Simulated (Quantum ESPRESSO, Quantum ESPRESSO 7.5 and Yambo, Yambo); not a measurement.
# WS2 (2H monolayer): bands and cutoff in G0W0 with Yambo

Aim: raise bands and screening cutoff together for WS2 (2H monolayer) and follow gap.

Calculated with Quantum ESPRESSO 7.5 and Yambo 5.3.0; PBE and many-body steps on it, plane waves.

### 1. Starting point

The cell holds 3 atoms: 1 W and 2 S. Its edges and angles: a = 3.187 Å, b = 3.187 Å, c = 16.000 Å, α = 90.0°, β = 90.0°, γ = 120.0°. Vacuum lies along c.

The structure was relaxed with PBE. The runs that relaxed it are not among those shown. Spin-orbit coupling is left out unless a step names it.

### 2. Empty states on the mesh, 9×9×1 mesh, 200 bands

This step: Quantum ESPRESSO 7.5; DFT, PBE, plane waves, norm-conserving pseudopotentials.

The sums over transitions need many empty states on a uniform mesh; this step solves for them.

The input, pw.in:

```
&control
  calculation = 'nscf'
  prefix = 'x'
  outdir = 'o'
  pseudo_dir = 'pseudo'
/
&system
  ibrav = 0
  nat = 3
  ntyp = 2
  ecutwfc = 62.0
  nbnd = 200
  force_symmorphic = .true.
/
&electrons
  conv_thr = 1e-9
  electron_maxstep = 80
  diago_full_acc = .true.
  diago_thr_init = 5e-6
/
ATOMIC_SPECIES
  W 183.84 W.upf
  S 32.06 S.upf
CELL_PARAMETERS angstrom
  3.1870569639 0.0000000000 0.0000000000
  -1.5935284820 2.7600722941 0.0000000000
  0.0000000000 0.0000000000 16.0000000000
ATOMIC_POSITIONS crystal
  W 0.3333333333 0.6666666667 0.5000000000
  S 0.6666666667 0.3333333333 0.5982117567
  S 0.6666666667 0.3333333333 0.4017882433
K_POINTS automatic
  9 9 1 0 0 0
```

Started as:

```sh
$ OMP_NUM_THREADS=1 mpirun -n 4 pw.x -nk 4 -in pw.in > pw.out
```

Log:

```text
Program PWSCF v.7.5 starts

     This program is part of the open-source Quantum ESPRESSO suite
     for quantum simulation of materials; please cite
         "P. Giannozzi et al., J. Phys.:Condens. Matter 21 395502 (2009);
         "P. Giannozzi et al., J. Phys.:Condens. Matter 29 465901 (2017);
         "P. Giannozzi et al., J. Chem. Phys. 152 154105 (2020);
     in publications or presentations arising from this work. More details at

     Atomic positions and unit cell read from directory:
     o/x.save/

     Message from routine setup:
[...]
k = 0.0000 0.2566 0.0000 (  7883 PWs)   bands (ev):

[...]
[... 13 further rows ...]
    66.6827  66.8960  66.9301  67.4412  67.6705  67.7183  67.8864  68.2864
    68.3679  68.5630  68.8763  68.9479  69.4085  69.5082  69.8251  69.8878

          k = 0.0000 0.3849 0.0000 (  7849 PWs)   bands (ev):

     [... further k-points ...]

     highest occupied, lowest unoccupied level (ev):     0.6473    2.4581

     XML data file, pseudopotentials, collected wavefunctions

=------------------------------------------------------------------------------=
   JOB DONE.
=------------------------------------------------------------------------------=
```

Run time: 51 s. Hardware: 4 MPI ranks of Arm Neoverse V2, shared host; peak memory 0.77 GiB.

Numbers from this step:

```yaml
gap: 1.811 eV
k_of_the_valence_top: 0.3333, 0.3333, 0
k_of_the_conduction_bottom: 0.3333, 0.3333, 0
least_direct_gap: 1.811 eV
k_points_computed: 12
lowest_point_of_the_top_converged_band_above_the_valence_top: 67.0844 eV
```

On this mesh the gap is 1.811 eV.

The density comes from a self-consistent run that is not shown.

### 3. Conversion and set-up

This step: Yambo 5.3.0; conversion and set-up on PBE, plane waves, norm-conserving pseudopotentials.

The states are converted to the many-body program's format and the q mesh is built.

Started as:

```sh
$ (cd o/x.save; p2y > p2y.log; mv SAVE ../..); yambo > setup.log
```

Log:

```text
 Yambo, version 5.3.0

 [02] CORE Variables Setup
 =========================

  [02.01] Unit cells
  ==================

  Cell kind             :  HCP
  Atoms in the cell     :  W  S
  number of W  atoms    :  1
  number of S  atoms    :  2

  List of atomic masses
  Mass of W     :  183.8400
  Mass of S     :  32.06000

  List of atomic coordinates    : [cc]
  W1       : -0.36412E-09   3.4772       15.118      order 1
  S1       :   3.01133   1.73859  18.08730  order 2
  S2       :   3.01133   1.73859  12.14832  order 3

[...]
K/Q-points units:
 rlu = crystal or reduced units; cc = cartesian coordinates; iku = interal k-units

 Q [ 1]         [rlu]:  0.000000  0.000000  0.000000
 Q [ 2]         [rlu]: -0.63764E-17  0.11111       0.0000
 Q [ 3]         [rlu]: -0.12753E-16  0.22222       0.0000
[...]
Q [ 8]         [rlu]:  0.111111  0.333333  0.000000
 Q [ 9]         [rlu]:  0.111111  0.444444  0.000000
 Q [10]         [rlu]:  0.222222  0.222222  0.000000
 Q [11]         [rlu]:  0.222222  0.333333  0.000000
 Q [12]         [rlu]:  0.333333  0.333333  0.000000

  [03.01] X indexes
  =================

   [03.01.01] Sigma indexes
   ========================

 [06] Game Over & Game summary
```

### 4. 51 bands, 95.2 eV

Now the one-shot GW correction: screening in the RPA, then the self-energy of the levels asked for.

This step: G0W0 on PBE, plane waves, norm-conserving pseudopotentials.

The input, gw1.in:

```
HF_and_locXC
gw0
dyson
ppa
em1d
rim_cut
rim_w
RandQpts= 3000000
RandGvec= 100 RL
CUTGeo= "slab z"
RandGvecW= 9 RL
EXXRLvcs= 62 Ry
VXCRLvcs= 248 Ry
Chimod= "HARTREE"
% BndsRnXp
 1 | 51 |
%
NGsBlkXp= 7 Ry
% LongDrXp
 1 | 1 | 0 |
%
% GbndRnge
 1 | 51 |
%
DysSolver= "n"
ExtendOut
PPAPntXp= 27.21138 eV
% QPkrange
 12 | 12 | 12 | 15 |
 1 | 1 | 12 | 15 |
%
```

Started as:

```sh
$ OMP_NUM_THREADS=1 mpirun -n 4 yambo -F gw1.in -J gw1 -C gw1 > gw1.log
```

Log:

```text
 Yambo, version 5.3.0

 [02] CORE Variables Setup
 =========================

  [... cell, symmetries and grids as in the set-up ...]

  [02.05] Energies & Occupations
  ==============================

  [X] === General ===
  [X] Electronic Temperature                        :  0.000000  0.000000 [eV K]
  [X] Bosonic    Temperature                        :  0.000000  0.000000 [eV K]
  [X] Finite Temperature mode                       : no
  [X] El. density                                   :  0.18473E+24 [cm-3]
  [X] Fermi Level                                   :  0.647322 [eV]

  [X] === Gaps and Widths ===
  [X] Conduction Band Min                           :  1.810782 [eV]
  [X] Valence Band Max                              :  0.000000 [eV]
  [X] Filled Bands                                  :  13
  [X] Empty Bands                                   :   14  200
  [X] Direct Gap                                    :  1.810782 [eV]
  [X] Direct Gap localized at k                     :  12
  [X] Indirect Gap                                  :  1.810782 [eV]
  [X] Indirect Gap between kpts                     :  12  12
  [X] Last valence band width                       :  1.187659 [eV]
  [X] 1st conduction band width                     :  1.059072 [eV]

 [03] Transferred momenta grid and indexing
 ==========================================

 IBZ Q-points                                      :  12
 BZ  Q-points                                      :   81

 K/Q-points units:
 rlu = crystal or reduced units; cc = cartesian coordinates; iku = interal k-units

 Q [ 1]         [rlu]:  0.000000  0.000000  0.000000
 Q [ 2]         [rlu]: -0.63764E-17  0.11111       0.0000
 Q [ 3]         [rlu]: -0.12753E-16  0.22222       0.0000
 Q [ 4]         [rlu]: -0.19129E-16  0.33333       0.0000
 Q [ 5]         [rlu]: -0.25505E-16  0.44444       0.0000
 Q [ 6]         [rlu]:  0.111111  0.111111  0.000000
 Q [ 7]         [rlu]:  0.111111  0.222222  0.000000
 Q [ 8]         [rlu]:  0.111111  0.333333  0.000000
 Q [ 9]         [rlu]:  0.111111  0.444444  0.000000
 Q [10]         [rlu]:  0.222222  0.222222  0.000000
 Q [11]         [rlu]:  0.222222  0.333333  0.000000
 Q [12]         [rlu]:  0.333333  0.333333  0.000000

 [04] Coloumb potential Random Integration (RIM)
 ===============================================

 Performing RIM of v_slab

  [04.01] RIM initialization
  ==========================

  * Diagonal components only detected *

  8 x (sBL volume)        :  0.025794 [a.u.]
  sBZ random points       :  3000000
  Points outside the sBZ  :  24001124
  RL volume               :  0.261164 [a.u.]
  Integrated volume       :  0.261151 [a.u.]

  [04.02] RIM integrals
  =====================

  Gamma point sphere radius             :  0.031428 [a.u.]
  Points outside the sphere             :  2398760
  [Int_sBZ(q=0) 1/q^2]*(Vol_sBZ)^(-1/3) =:  7.374923
                                 should be <:  7.795600

  Summary of Coulomb integrals for non-metallic bands |Q|[au] RIM/Bare

  Q [1] 0.100000E-4 0.946037 * Q [2] 0.133850 0.949329
  Q [6] 0.231835 1.008287 * Q [3] 0.267700 1.013161
  Q [7] 0.354134 1.014171 * Q [4] 0.401550 1.012730
  Q [10] 0.463670 1.010442 * Q [8] 0.482603 1.009843
  Q [5] 0.535400 1.008294 * Q [11] 0.583438 1.007045
  Q [9] 0.613377 1.006430 * Q [12] 0.695504 1.005001
  Non-periodic chartesian directions : none
  Optical renormalization            :  30.23562 [au]
  Polarizability dimension           : length

 [05] Coloumb potential CutOffslab
 =================================

 Cut directionsZ
 Slab Cutoff:Z
 Symmetry test passed : yes

 [06] Dipoles
 ============

  [06.01] Setup: observables and procedures
  =========================================

  [WARNING] [x,Vnl] slows the Dipoles computation. To neglect it rename the ns.kb_pp file

 [07] Dynamic Dielectric Matrix (PPA)
 ====================================

 [WR./gw1//ndb.pp]---------------------------------------------------------------
[...]
<13|nlXC|13> = -15.29485  0.11381E-16 <13|lXC|13> = -14.44371  0.47204E-16
 <14|nlXC|14> = -10.50548 -0.65129E-18 <14|lXC|14> = -15.14410 -0.47204E-16
 <15|nlXC|15> = -10.50548 -0.15604E-17 <15|lXC|15> = -15.14411 -0.37763E-15

  Corrections @ K [12] :  [eV]
 <12|nlXC|12> = -17.31797  0.34140E-18 <12|lXC|12> = -14.09709  0.47204E-16
 <13|nlXC|13> = -15.61130 -0.94840E-17 <13|lXC|13> = -15.21879  0.94408E-16
 <14|nlXC|14> = -12.09068  0.12898E-17 <14|lXC|14> = -16.30568 -0.23629E-31
 <15|nlXC|15> = -9.213368  0.21319E-18 <15|lXC|15> = -14.23285  0.94408E-16

  [08.01] Hartree-Fock occupations report
  =======================================

  [Hartree-Fock] === General ===
  [Hartree-Fock] Electronic Temperature             :  0.000000  0.000000 [eV K]
  [Hartree-Fock] Bosonic    Temperature             :  0.000000  0.000000 [eV K]
  [Hartree-Fock] Finite Temperature mode            : no
  [Hartree-Fock] El. density                        :  0.18473E+24 [cm-3]
  [Hartree-Fock] Fermi Level                        :  0.647322 [eV]

  [Hartree-Fock] === Gaps and Widths ===
  [Hartree-Fock] Conduction Band Min                :  2.095960 [eV]
  [Hartree-Fock] Valence Band Max                   : -0.156652 [eV]
  [Hartree-Fock] Filled Bands                       :  13
  [Hartree-Fock] Empty Bands                        :   14  200
  [Hartree-Fock] Direct Gap                         :  2.707390 [eV]
  [Hartree-Fock] Direct Gap localized at k          :  11
  [Hartree-Fock] Indirect Gap                       :  2.252612 [eV]
  [Hartree-Fock] Indirect Gap between kpts          :   2   7
  [Hartree-Fock] Last valence band width            :  1.031007 [eV]
  [Hartree-Fock] 1st conduction band width          :  5.412517 [eV]

 [09] Dyson equation: Newton solver
 ==================================

  [09.01] RIM-W interpolation
  ===========================

  [WARNING] RIM-W works only for 2D semiconductors with slab cutoff
  Found compatible q grid: 2D
  q_min[ 1 ]:  0.11111      0.12925E-11   0.0000     [rlu]
   0.111111  0.055556  0.000000 [iku]
  q_min[ 2 ]:  0.63764E-17  0.11111       0.0000     [rlu]
   0.63764E-17  0.11111       0.0000     [iku]
  G-vectors :   9
  G-vectors loaded:   63
  Number of interpolated frequencies:  2

  Evaluating coefficients q = 0
  Evaluating coefficients q = 0

  [09.02] RIM-W integrals
  =======================

  8 x (sBL volume)        :  0.025794 [a.u.]
  sBZ random points       :  3000000
  Points outside the sBZ  :  24001124
  RL volume               :  0.261164 [a.u.]
  Integrated volume       :  0.261151 [a.u.]

  [09.03] RIM integrals
  =====================

  Comparison between head Wc = W - v averages: < Wc > [au] RIM-W/RIM

   < -Wc [Q = 1] > 0.278780E-1 0.395260E-4 * < -Wc [Q = 2] > 0.005189 0.005070
   < -Wc [Q = 3] > 0.001075 0.001059 * < -Wc [Q = 4] > 0.388002E-3 0.384614E-3
   < -Wc [Q = 5] > 0.181710E-3 0.180699E-3 * < -Wc [Q = 6] > 0.001523 0.001495
   < -Wc [Q = 7] > 0.535634E-3 0.530291E-3 * < -Wc [Q = 8] > 0.240271E-3 0.238843E-3
   < -Wc [Q = 9] > 0.125532E-3 0.125032E-3 * < -Wc [Q = 10] > 0.267526E-3 0.265923E-3
   < -Wc [Q = 11] > 0.144700E-3 0.144148E-3 * < -Wc [Q = 12] > 0.886079E-4 0.883782E-4

  Comparison between head Wc = W - v averages: < Wc > [au] RIM-W/RIM

   < -Wc [G = 1,G`=0] > 0.278780E-1 0.395260E-4 * < -Wc [G = 2,G`=0] >-0.001385 0.000000
   < -Wc [G = 3,G`=0] >-0.001385 0.000000 * < -Wc [G = 4,G`=0] >-0.955805E-7  0.00000
   < -Wc [G = 5,G`=0] >-0.955805E-7  0.00000 * < -Wc [G = 6,G`=0] > 0.999655E-4  0.00000
   < -Wc [G = 7,G`=0] > 0.999655E-4  0.00000 * < -Wc [G = 8,G`=0] >-0.147301E-4  0.00000
   < -Wc [G = 9,G`=0] >-0.147301E-4  0.00000

 [10] G0W0 (W PPA)
 =================

 [  GW  ] Bands range     :    1   51
 [GW/PPA] G damping       :  0.100000 [eV]

 QP @ state[ 1 ] K range:  1  1
 QP @ state[ 1 ] b range:  12  15
 QP @ state[ 2 ] K range:  12  12
 QP @ state[ 2 ] b range:  12  15

  Sc/G bands                                       :    1   51
  Sc/G damping                                     :  0.100000 ev
  Sc bands terminator                              : no
  Sx RL components                                 :   7845

  QP @ state[ 1 ] K range                          :  1  1
  QP @ state[ 1 ] b range                          :  12  15
  QP @ state[ 2 ] K range                          :  12  12
  QP @ state[ 2 ] b range                          :  12  15
  GF energies kind                                 : Perdew, Burke & Ernzerhof(X)+Perdew, Burke & Ernzerhof(C)
  GF WF`s kind                                     : Perdew, Burke & Ernzerhof(X)+Perdew, Burke & Ernzerhof(C)
  Xs energies kind                                 : Perdew, Burke & Ernzerhof(X)+Perdew, Burke & Ernzerhof(C)
  Xs WF`s kind                                     : Perdew, Burke & Ernzerhof(X)+Perdew, Burke & Ernzerhof(C)

 [14] Game Over & Game summary
```

This step gave:

```yaml
g0w0_gap_on_the_points_computed: 2.888 eV
starting_gap_on_the_mesh: 1.811 eV
k_of_the_valence_top: 0.3333, 0.3333, 0
k_of_the_conduction_bottom: 0.3333, 0.3333, 0
least_direct_g0w0_gap_on_the_computed_points: 2.888 eV
z_at_the_valence_top: 0.7685
z_at_the_conduction_bottom: 0.7691
```

The gap on the mesh goes from 1.81 eV to 2.89 eV, a correction of +1.08 eV.

(Part 1 of 2 ends here.)

[Paths, hosts, dates, memory and timing lines, banners, echoed tables and standing remarks are left out of the program output.]

[Logs are printed without paths, hosts, clocks, repeated set-up lines and the standing remarks that a program may print on its own settings, such as how far it seeks lower states.]

[Runs of the session that timed out or met a known fault of the program may be left out.]

[Hosts, paths, dates, database ids (printed as entryN), source tags and the programs' standing remarks are cut or masked in the printed files.]
